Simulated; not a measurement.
## Rock-salt CaO, displaced supercell (64 atoms) in motion

How do the atoms of rock-salt CaO, displaced supercell (64 atoms) move, and what local order do they keep?

Main program and level: unnamed code; Kohn-Sham DFT, LDA, PAW (set soft_2), plane waves.

### 1. The starting structure

The cell holds 64 atoms: 32 Ca and 32 O. Cell: a = 9.622 Å, b = 9.622 Å, c = 9.622 Å, α = 90.0°, β = 90.0°, γ = 90.0°. It derives from CaO (rock-salt), repeated 2×2×2. Rock-salt CaO (a = 4.811 Å), 2 x 2 x 2 conventional cells; every coordinate displaced by a Gaussian of 0.05 Å.

What the set-up can't give: The Brillouin zone is sampled at Γ only, in a cell whose shortest periodic width is 10 Å.

### 2. Single point at the start

A single point comes first, to see the forces before anything moves.

File input.yaml:

```yaml
crystal:
  lattice:
    - [9.622, 0.0, 0.0]
    - [0.0, 9.622, 0.0]
    - [0.0, 0.0, 9.622]
  atoms:
    - { symbol: Ca, position: [0.00189, 0.00183, 0.00555] }
    - { symbol: O, position: [0.25333, 0.99435, 0.00183] }
    - { symbol: Ca, position: [0.00163, 0.23763, 0.24385] }
    - { symbol: O, position: [0.2419, 0.24336, 0.2458] }
    - { symbol: Ca, position: [0.25493, 0.00234, 0.24927] }
    - { symbol: O, position: [0.00213, 0.00122, 0.2513] }
    - { symbol: Ca, position: [0.25117, 0.24953, 0.99743] }
    - { symbol: O, position: [0.00072, 0.25071, 0.00036] }
    - { symbol: Ca, position: [0.00251, 0.00175, 0.49474] }
    - { symbol: O, position: [0.25182, 0.00084, 0.50141] }
    - { symbol: Ca, position: [0.00314, 0.24728, 0.74176] }
    - { symbol: O, position: [0.25228, 0.24419, 0.74563] }
    - { symbol: Ca, position: [0.25551, 0.99901, 0.74692] }
    - { symbol: O, position: [0.9971, 0.99685, 0.74834] }
    - { symbol: Ca, position: [0.23816, 0.24339, 0.50015] }
    - { symbol: O, position: [0.00184, 0.25678, 0.4989] }
    - { symbol: Ca, position: [0.99478, 0.50227, 0.00421] }
    - { symbol: O, position: [0.24832, 0.50504, 0.99475] }
    - { symbol: Ca, position: [0.00334, 0.76015, 0.24574] }
    - { symbol: O, position: [0.24834, 0.74665, 0.2579] }
    - { symbol: Ca, position: [0.25399, 0.48609, 0.25031] }
    - { symbol: O, position: [0.00041, 0.50188, 0.25212] }
    - { symbol: Ca, position: [0.24564, 0.74988, 0.9943] }
    - { symbol: O, position: [0.00069, 0.75348, 0.00272] }
    - { symbol: Ca, position: [0.99568, 0.49386, 0.50415] }
    - { symbol: O, position: [0.24268, 0.49201, 0.50336] }
    - { symbol: Ca, position: [0.00748, 0.75556, 0.75513] }
    - { symbol: O, position: [0.25816, 0.75899, 0.75593] }
    - { symbol: Ca, position: [0.24741, 0.49728, 0.75576] }
    - { symbol: O, position: [0.99702, 0.50975, 0.74913] }
    - { symbol: Ca, position: [0.25365, 0.74534, 0.49981] }
    - { symbol: O, position: [0.00373, 0.74756, 0.49701] }
    - { symbol: Ca, position: [0.50493, 0.00295, 0.00969] }
    - { symbol: O, position: [0.7509, 0.00706, 0.98992] }
    - { symbol: Ca, position: [0.50207, 0.24824, 0.25136] }
    - { symbol: O, position: [0.75552, 0.24891, 0.25014] }
    - { symbol: Ca, position: [0.74253, 0.00152, 0.24968] }
    - { symbol: O, position: [0.49965, 0.99876, 0.24604] }
    - { symbol: Ca, position: [0.74911, 0.25019, 0.00631] }
    - { symbol: O, position: [0.51053, 0.25999, 0.99969] }
    - { symbol: Ca, position: [0.50506, 0.99844, 0.49769] }
    - { symbol: O, position: [0.74381, 0.00905, 0.50046] }
    - { symbol: Ca, position: [0.50465, 0.24655, 0.74821] }
    - { symbol: O, position: [0.74977, 0.2436, 0.75345] }
    - { symbol: Ca, position: [0.74786, 0.99791, 0.75234] }
    - { symbol: O, position: [0.4982, 0.9964, 0.75115] }
    - { symbol: Ca, position: [0.74755, 0.24487, 0.49796] }
    - { symbol: O, position: [0.4981, 0.24556, 0.50845] }
    - { symbol: Ca, position: [0.50271, 0.49924, 0.99967] }
    - { symbol: O, position: [0.7522, 0.50001, 0.00144] }
    - { symbol: Ca, position: [0.50102, 0.74874, 0.23735] }
    - { symbol: O, position: [0.74927, 0.74941, 0.24394] }
    - { symbol: Ca, position: [0.75788, 0.49392, 0.24681] }
    - { symbol: O, position: [0.50353, 0.49816, 0.25415] }
    - { symbol: Ca, position: [0.75224, 0.74868, 0.99758] }
    - { symbol: O, position: [0.50391, 0.74542, 0.99345] }
    - { symbol: Ca, position: [0.50178, 0.50235, 0.49382] }
    - { symbol: O, position: [0.74741, 0.50305, 0.49594] }
    - { symbol: Ca, position: [0.50048, 0.75039, 0.74977] }
    - { symbol: O, position: [0.75262, 0.75115, 0.75337] }
    - { symbol: Ca, position: [0.74813, 0.50355, 0.75223] }
    - { symbol: O, position: [0.50221, 0.49394, 0.74628] }
    - { symbol: Ca, position: [0.74586, 0.7497, 0.50566] }
    - { symbol: O, position: [0.50702, 0.74577, 0.50531] }
kpoints:
  mp_grid: { grid: [1, 1, 1] }
hamiltonian:
  xc: lda
scf:
  occupations: { method: fixed }
output:
  forces: true
```

Command:

```bash
dft run input.yaml --threads 4 --pin off --max-ram 8192MiB --backend cpu --events-out ev --progress --plain --runs-dir out
```

The log of the run:

```text
Engine: dft, aarch64-unknown-linux-gnu
Pseudopotentials: kind: paw
Pseudopotential: Ca, paw, valence charge 10, recommended cutoff 420 eV (normal), Ca.paw
Pseudopotential: O, paw, valence charge 6, recommended cutoff 420 eV (normal), O.paw
[... 3 lines on functional and potentials left out ...]
Crystal: 64 atoms, lattice volume = 890.833 Å³
Basis set: ecut = 420 eV, 17365 PW (Γ)
Bands: 320, of which v1, the nominal top of the filled ones, is band 256 counted from 1 (255 counted from 0)
Symmetry: 1 space group operations
Space group: P1 (ITA 1), of the structure as read, at distance tolerance 9.6e-5 Å
k-points: 1
[... 7 lines on functional and potentials left out ...]
Initial density: superposition of atomic densities (neutral atoms: chi_scale 0, normalization atom), corrected by the library's trained network
Initial wavefunctions: pseudopotential atomic-orbital guess
Functional: x = slater, c = lda
SCF iter   1: F=—  HF=-74607.323119 eV  |F-HF|=—  |Δ(HF+E_count)|=         —  Δρ=1.36e-2  dr2=1.57e0  ethr=1.77e-3  ⟨swp⟩=9.0  Hψ=1636  notcnv=0  defer=64
preconditioner: auto → Resta (q_TF=auto, 2.488 Å⁻¹)  ε∞=3.4  [insulator: Δε(μ)=3.062 eV  Ē_g=17.108 eV  n_scr=250 (ndim 8)  ℏωp=26.3 eV  f_vac=0.000  ε∞_Penn≈3.4]
SCF iter   2: F=—  HF=-74606.989644 eV  |F-HF|=—  |Δ(HF+E_count)|=   3.33e-1  Δρ=5.75e-3  dr2=1.64e-1  ethr=3.07e-4  ⟨swp⟩=2.0  Hψ=459  notcnv=0  defer=61
SCF iter   3: F=—  HF=-74606.946649 eV  |F-HF|=—  |Δ(HF+E_count)|=   4.30e-2  Δρ=2.19e-3  dr2=3.13e-2  ethr=3.20e-5  ⟨swp⟩=4.0  Hψ=392  notcnv=0  defer=62
SCF iter   4: F=—  HF=-74606.936408 eV  |F-HF|=—  |Δ(HF+E_count)|=   1.02e-2  Δρ=5.14e-4  dr2=1.93e-3  ethr=6.12e-6  ⟨swp⟩=3.0  Hψ=519  notcnv=0  defer=62
SCF iter   5: F=—  HF=-74606.936052 eV  |F-HF|=—  |Δ(HF+E_count)|=   3.56e-4  Δρ=2.93e-4  dr2=6.50e-4  ethr=3.77e-7  ⟨swp⟩=2.0  Hψ=389  notcnv=0  defer=62
SCF iter   6: F=—  HF=-74606.935939 eV  |F-HF|=—  |Δ(HF+E_count)|=   1.13e-4  Δρ=4.38e-5  dr2=1.03e-5  ethr=1.27e-7  ⟨swp⟩=2.0  Hψ=389  notcnv=0  defer=61
SCF iter   7: F=—  HF=-74606.937860 eV  |F-HF|=—  |Δ(HF+E_count)|=   1.92e-3  Δρ=1.81e-5  dr2=2.41e-6  ethr=2.01e-9  ⟨swp⟩=3.0  Hψ=544  notcnv=0  defer=61
SCF iter   8: F=—  HF=-74606.937859 eV  |F-HF|=—  |Δ(HF+E_count)|=   3.56e-7  Δρ=5.92e-6  dr2=2.36e-7  ethr=4.71e-10  ⟨swp⟩=2.0  Hψ=389  notcnv=0  defer=61
SCF iter   9: F=-74606.937859 eV  HF=-74606.937859 eV  |F-HF|=6.96e-9  |Δ(HF+E_count)|=   3.38e-9  Δρ=1.70e-6  dr2=1.42e-8  ethr=1.95e-11  ⟨swp⟩=4.0  Hψ=878  notcnv=0
SCF 1 converged in 9 iterations: F = -74606.937859 eV  dr2 = 1.42e-8
  greatest PAW one-centre occupation: 0.996 electrons in one spin orbital (limit 2), on the Ca atom at site 2 (counted from 0), in its partial waves of l = 0
SCF converged after 9 iterations
Free energy (F): -74606.937859 eV
Harris-Foulkes:  -74606.937859 eV  (|F-HF|=6.96e-9)
Internal energy: -74606.937859 eV  (E = F + TS)
E sigma→0 (E₀):  -74606.937859 eV
Fermi energy:    7.417283 eV
--- Per-component energies (eV) ---
  E_band       = -3352.860819
  E_kinetic    = 14522.439920
  E_local      = -28727.658292  (includes V_loc(G=0)·N_el)
  E_nonlocal   = 3736.552378
  E_hartree    = 9448.033758
  E_xc         = -6705.361781
  E_vxc        = -8500.407973  (∫ρ·V_xc dr)
  E_paw        = -30823.057144  (= ΣΔE_a)
  E_vpaw       = -3279.932785  (= ΣTr[D̂ρ^β])
  E_aug_tail   = 0.079268  (compensation charges beyond the density's cutoff)
  E_ewald      = -36070.128759
  E_core_change = 12.162793  (= ΣΔE_core)
  E_smearing   = -0.000000  (= −TS)
  E_closure    = -0.000000  (closes the sum)
  Σ components = -74606.937859   (vs F -74606.937859, Δ=0.00e0)
--- Forces (eV/Å), atoms counted from 1 ---
  atom   1  Ca    -0.14008193     0.02991768    -0.74990875
  atom   2  O     -0.04115523     0.50145649     0.16748655
  atom   3  Ca    -0.14715147     1.00889376     0.24152089
  atom   4  O      0.65784531     0.08754202    -0.04180827
  atom   5  Ca    -0.14559946    -0.56767873     0.12586160
  atom   6  O     -0.16944224     0.02242224    -0.10958603
  atom   7  Ca    -0.17469047    -0.04282851    -0.27260040
  atom   8  O      0.27876587    -0.04861543     0.02580201
  atom   9  Ca    -0.17400085    -0.66872144     0.52980309
  atom  10  O     -0.15423092    -0.07209697    -0.30367693
  atom  11  Ca    -0.52312527    -0.07454274     0.74173483
  atom  12  O     -0.33990099     0.21498317     0.47571229
  atom  13  Ca     0.02584685     0.03163179     0.17036694
  atom  14  O      0.26502834     0.31449642    -0.05193587
[...]
atom  63  Ca     0.63407892    -0.29889292    -0.37604875
  atom  64  O     -0.29381234     0.28540411    -0.31838434
  max |Σ_I F_I| component: 1.96e-5 eV/Å
```

The job ended after 5.5 s (4 threads of Arm Neoverse V2, shared host; peak memory 1 GiB).

In the SCF lines HF is the Harris–Foulkes energy and dr2 the Hartree energy of the density residual, in eV; the loop may stop once dr2 is under the threshold and the program's other checks hold. Hψ counts applications of the Hamiltonian.

The run gave:

```
free energy            : -74606.9379 eV
free energy per atom   : -1165.7334 eV/atom
SCF cycles             : 9
r.m.s. force component : 0.3858 eV/Å
longest force          : 1.326 eV/Å
Fermi energy           : 7.417 eV
```

The r.m.s. force component of 0.39 eV/Å sets the starting point.

Length of the force by element:

| element | coordination | atoms | mean length of the force (eV/Å) | spread | least | most |
| --- | --- | --- | --- | --- | --- | --- |
| Ca | all | 32 | 0.681 | 0.331 | 0.0893 | 1.33 |
| O | all | 32 | 0.515 | 0.234 | 0.132 | 1.04 |

### 3. Dynamics at 300 K

A Nosé–Hoover thermostat steers the temperature while disturbing the dynamics little. The time step is 1.0 fs.

input.yaml, as its differences from that of step 2:

```diff
@@ -15 +15,8 @@
   forces: true
+md:
+  timestep: 1.0
+  n_steps: 610
+  ensemble: nvt_nose_hoover
+  temperature: 300
+  initial_velocities: maxwell_boltzmann
+  seed: 890
```

The log of the run:

```text
Warning: md: disabling space-group detection — thermal motion breaks the input geometry's symmetry, so no spatial operation reduces the k-mesh or symmetrises the density; time reversal is kept, so that k and −k are solved as one point where they differ and the mesh holds both, and exact exchange and, on two spinor components, a DFT+U term hold to it where the run has them: [...]
[...]
Crystal: 64 atoms, lattice volume = 890.833 Å³
Basis set: ecut = 420 eV, 17365 PW (Γ)
Bands: 320, of which v1, the nominal top of the filled ones, is band 256 counted from 1 (255 counted from 0)
Symmetry: 1 space group operations
k-points: 1
[...]
SCF iter   1: F=—  HF=-74607.323121 eV  |F-HF|=—  |Δ(HF+E_count)|=         —  Δρ=1.36e-2  dr2=1.57e0  ethr=1.77e-3  ⟨swp⟩=9.0  Hψ=1636  notcnv=0  defer=64
[...]
SCF iter   9: F=-74606.937859 eV  HF=-74606.937859 eV  |F-HF|=6.96e-9  |Δ(HF+E_count)|=   3.23e-9  Δρ=1.70e-6  dr2=1.42e-8  ethr=1.25e-11  ⟨swp⟩=4.0  Hψ=883  notcnv=0
SCF 1 converged in 9 iterations: F = -74606.937859 eV  dr2 = 1.42e-8
[...]
md step     0: t =     0.00 fs  T =   300.0 K  F+E_penalty+E_count = -74606.93785950 eV  E_kin = 2.443014 eV  conserved = -74604.49484552 eV  (9 SCF iters)
[...]
md step     1: t =     1.00 fs  T =   302.3 K  F+E_penalty+E_count = -74606.95642049 eV  E_kin = 2.461556 eV  conserved = -74604.49486373 eV  (7 SCF iters)
[...]
md step     2: t =     2.00 fs  T =   304.2 K  F+E_penalty+E_count = -74606.97228419 eV  E_kin = 2.477397 eV  conserved = -74604.49488260 eV  (7 SCF iters)
md step     3: t =     3.00 fs  T =   305.8 K  F+E_penalty+E_count = -74606.98513510 eV  E_kin = 2.490217 eV  conserved = -74604.49490222 eV  (7 SCF iters)
md step     4: t =     4.00 fs  T =   307.0 K  F+E_penalty+E_count = -74606.99464921 eV  E_kin = 2.499691 eV  conserved = -74604.49492219 eV  (7 SCF iters)
md step     5: t =     5.00 fs  T =   307.7 K  F+E_penalty+E_count = -74607.00050145 eV  E_kin = 2.505491 eV  conserved = -74604.49494180 eV  (2 SCF iters)
md step     6: t =     6.00 fs  T =   307.9 K  F+E_penalty+E_count = -74607.00237471 eV  E_kin = 2.507301 eV  conserved = -74604.49496024 eV  (2 SCF iters)
md step     7: t =     7.00 fs  T =   307.6 K  F+E_penalty+E_count = -74606.99997020 eV  E_kin = 2.504821 eV  conserved = -74604.49497737 eV  (3 SCF iters)
md step     8: t =     8.00 fs  T =   306.7 K  F+E_penalty+E_count = -74606.99301898 eV  E_kin = 2.497784 eV  conserved = -74604.49499282 eV  (3 SCF iters)
md step     9: t =     9.00 fs  T =   305.3 K  F+E_penalty+E_count = -74606.98129369 eV  E_kin = 2.485965 eV  conserved = -74604.49500500 eV  (2 SCF iters)
md step    10: t =    10.00 fs  T =   303.2 K  F+E_penalty+E_count = -74606.96462104 eV  E_kin = 2.469195 eV  conserved = -74604.49501261 eV  (7 SCF iters)
md step    11: t =    11.00 fs  T =   300.5 K  F+E_penalty+E_count = -74606.94289320 eV  E_kin = 2.447370 eV  conserved = -74604.49501471 eV  (2 SCF iters)
md step    12: t =    12.00 fs  T =   297.2 K  F+E_penalty+E_count = -74606.91607824 eV  E_kin = 2.420465 eV  conserved = -74604.49501112 eV  (2 SCF iters)
md step    13: t =    13.00 fs  T =   293.3 K  F+E_penalty+E_count = -74606.88422876 eV  E_kin = 2.388535 eV  conserved = -74604.49500260 eV  (3 SCF iters)
md step    14: t =    14.00 fs  T =   288.8 K  F+E_penalty+E_count = -74606.84748812 eV  E_kin = 2.351731 eV  conserved = -74604.49498937 eV  (2 SCF iters)
md step    15: t =    15.00 fs  T =   283.7 K  F+E_penalty+E_count = -74606.80609400 eV  E_kin = 2.310298 eV  conserved = -74604.49497034 eV  (3 SCF iters)
md step    16: t =    16.00 fs  T =   278.1 K  F+E_penalty+E_count = -74606.76037908 eV  E_kin = 2.264577 eV  conserved = -74604.49494399 eV  (2 SCF iters)
md step    17: t =    17.00 fs  T =   272.0 K  F+E_penalty+E_count = -74606.71076822 eV  E_kin = 2.215001 eV  conserved = -74604.49491122 eV  (3 SCF iters)
md step    18: t =    18.00 fs  T =   265.5 K  F+E_penalty+E_count = -74606.65777236 eV  E_kin = 2.162084 eV  conserved = -74604.49487396 eV  (2 SCF iters)
md step    19: t =    19.00 fs  T =   258.7 K  F+E_penalty+E_count = -74606.60198003 eV  E_kin = 2.106423 eV  conserved = -74604.49483326 eV  (2 SCF iters)
md step    20: t =    20.00 fs  T =   251.6 K  F+E_penalty+E_count = -74606.54404587 eV  E_kin = 2.048678 eV  conserved = -74604.49478910 eV  (7 SCF iters)
md step    21: t =    21.00 fs  T =   244.3 K  F+E_penalty+E_count = -74606.48467714 eV  E_kin = 1.989565 eV  conserved = -74604.49474119 eV  (2 SCF iters)
md step    22: t =    22.00 fs  T =   237.0 K  F+E_penalty+E_count = -74606.42461867 eV  E_kin = 1.929829 eV  conserved = -74604.49469185 eV  (3 SCF iters)
md step    23: t =    23.00 fs  T =   229.7 K  F+E_penalty+E_count = -74606.36463720 eV  E_kin = 1.870242 eV  conserved = -74604.49464375 eV  (3 SCF iters)
[...]
md step   603: t =   603.00 fs  T =   278.5 K  F+E_penalty+E_count = -74605.94002758 eV  E_kin = 2.267556 eV  conserved = -74604.49423254 eV  (3 SCF iters)
md step   604: t =   604.00 fs  T =   281.6 K  F+E_penalty+E_count = -74605.97103253 eV  E_kin = 2.293414 eV  conserved = -74604.49422504 eV  (2 SCF iters)
md step   605: t =   605.00 fs  T =   284.7 K  F+E_penalty+E_count = -74606.00103406 eV  E_kin = 2.318255 eV  conserved = -74604.49421543 eV  (3 SCF iters)
md step   606: t =   606.00 fs  T =   287.6 K  F+E_penalty+E_count = -74606.03021818 eV  E_kin = 2.342262 eV  conserved = -74604.49420360 eV  (2 SCF iters)
md step   607: t =   607.00 fs  T =   290.5 K  F+E_penalty+E_count = -74606.05879548 eV  E_kin = 2.365645 eV  conserved = -74604.49419015 eV  (2 SCF iters)
md step   608: t =   608.00 fs  T =   293.3 K  F+E_penalty+E_count = -74606.08698293 eV  E_kin = 2.388615 eV  conserved = -74604.49417746 eV  (3 SCF iters)
md step   609: t =   609.00 fs  T =   296.1 K  F+E_penalty+E_count = -74606.11498697 eV  E_kin = 2.411374 eV  conserved = -74604.49416778 eV  (2 SCF iters)
[...]
md step   610: t =   610.00 fs  T =   298.9 K  F+E_penalty+E_count = -74606.14298843 eV  E_kin = 2.434100 eV  conserved = -74604.49416036 eV  (7 SCF iters)
SCF converged after 7 iterations
Free energy (F): -74606.142988 eV
[...]
Internal energy: -74606.142988 eV  (E = F + TS)
E sigma→0 (E₀):  -74606.142988 eV
Fermi energy:    7.400305 eV
[...]
--- Forces (eV/Å), atoms counted from 1 ---
  atom   1  Ca     0.62532693    -0.43716043    -0.14431404
  atom   2  O     -0.21183299     0.46073126     0.09349134
  atom   3  Ca    -0.34523902     0.50620291     0.45467568
  atom   4  O     -1.22051834    -0.69318326     0.00031195
  atom   5  Ca    -0.46665328    -0.41831294    -0.15588391
  atom   6  O      0.28800119    -0.43255924    -0.06518180
  atom   7  Ca     1.06667704     0.43622158     0.00991069
  atom   8  O     -0.14847744     0.03202378    -1.10110713
  atom   9  Ca    -0.14106628    -0.36293952     0.30709026
  atom  10  O     -0.41978975     0.00541185    -0.78992845
  atom  11  Ca     0.05131140    -0.11908426     0.08316133
  atom  12  O     -0.64523404     0.28256987     0.19260850
  atom  13  Ca     0.19438462    -0.25883792     0.20361691
  atom  14  O     -0.16289407     0.38752926    -0.07317401
[...]
atom  63  Ca    -0.43998766    -0.14177311     0.17444067
  atom  64  O      0.10877832    -0.27461872     0.18593598
  max |Σ_I F_I| component: 5.58e-5 eV/Å
--- MD trajectory: 610 steps, t = 0.0 → 610.0 fs ---
  final state: T = 298.9 K   F+E_penalty+E_count = -74606.14298843 eV   E_kin = 2.434100 eV
  conserved energy: peak-to-peak 1.325e-3 eV (2.070e-5 eV/atom) over 610.0 fs
```

Elapsed: 25 min, on 4 threads; peak memory 1.1 GiB; 1.6 h of CPU time.

The program notes that it switched symmetry off.

Rows from the run:

| time (fs) | T (K) | potential (meV/atom) | conserved (meV/atom) |
| --- | --- | --- | --- |
| 0.0 | 300 | 0.0 | 0.00 |
| 41.0 | 179 | 15.7 | 0.01 |
| 81.0 | 266 | 7.9 | 0.00 |
| 122.0 | 257 | 13.2 | 0.01 |
| 163.0 | 275 | 13.5 | 0.01 |
| 203.0 | 301 | 12.4 | 0.01 |
| 244.0 | 306 | 13.8 | 0.01 |
| 285.0 | 315 | 14.6 | 0.01 |
| 325.0 | 334 | 14.2 | 0.01 |
| 366.0 | 326 | 16.9 | 0.01 |
| 407.0 | 315 | 19.3 | 0.01 |
| 447.0 | 330 | 17.9 | 0.01 |
| 488.0 | 331 | 17.3 | 0.01 |
| 529.0 | 321 | 16.9 | 0.01 |
| 569.0 | 328 | 12.4 | 0.01 |
| 610.0 | 299 | 12.4 | 0.01 |

Mean square displacement from the first frame to the last: Ca 0.013 Å², O 0.020 Å².

The mean square displacement by time lag:

| time lag (fs) | Ca (Å²) | O (Å²) |
| --- | --- | --- |
| 1 | 2.0e-5 | 4.0e-5 |
| 13 | 0.00320 | 0.00647 |
| 26 | 0.0117 | 0.0219 |
| 39 | 0.0230 | 0.0376 |
| 51 | 0.0333 | 0.0461 |
| 64 | 0.0419 | 0.0469 |
| 77 | 0.0467 | 0.0414 |
| 89 | 0.0472 | 0.0340 |
| 102 | 0.0441 | 0.0260 |
| 115 | 0.0381 | 0.0197 |
| 127 | 0.0314 | 0.0171 |
| 140 | 0.0246 | 0.0190 |
| 153 | 0.0196 | 0.0253 |
| 165 | 0.0172 | 0.0323 |
| 178 | 0.0170 | 0.0372 |
| 191 | 0.0187 | 0.0365 |
| 203 | 0.0213 | 0.0319 |
| 216 | 0.0243 | 0.0260 |
| 229 | 0.0269 | 0.0225 |
| 241 | 0.0286 | 0.0224 |
| 254 | 0.0294 | 0.0243 |
| 267 | 0.0295 | 0.0264 |
| 279 | 0.0291 | 0.0279 |
| 292 | 0.0286 | 0.0293 |
| 305 | 0.0280 | 0.0306 |

Over the second half of 610 fs the temperature averages 309 K with swings of 26 K r.m.s. The conserved energy stays within 0.021 meV/atom, peak to peak. From first frame to last O has the largest mean square displacement, 0.020 Å² at the end; the farthest move is 0.30 Å. Over this window the atoms only vibrate about their places. The run spans 0.61 ps, too short for its means to be equilibrium values.

(Part 1 of 2 ends here.)

[Logs are printed without paths, hosts, clocks, repeated set-up lines and the standing remarks that a program may print on its own settings, such as how far it seeks lower states.]

[Hosts, paths, dates, database ids (printed as entryN), source tags and the programs' standing remarks are cut or masked in the printed files.]
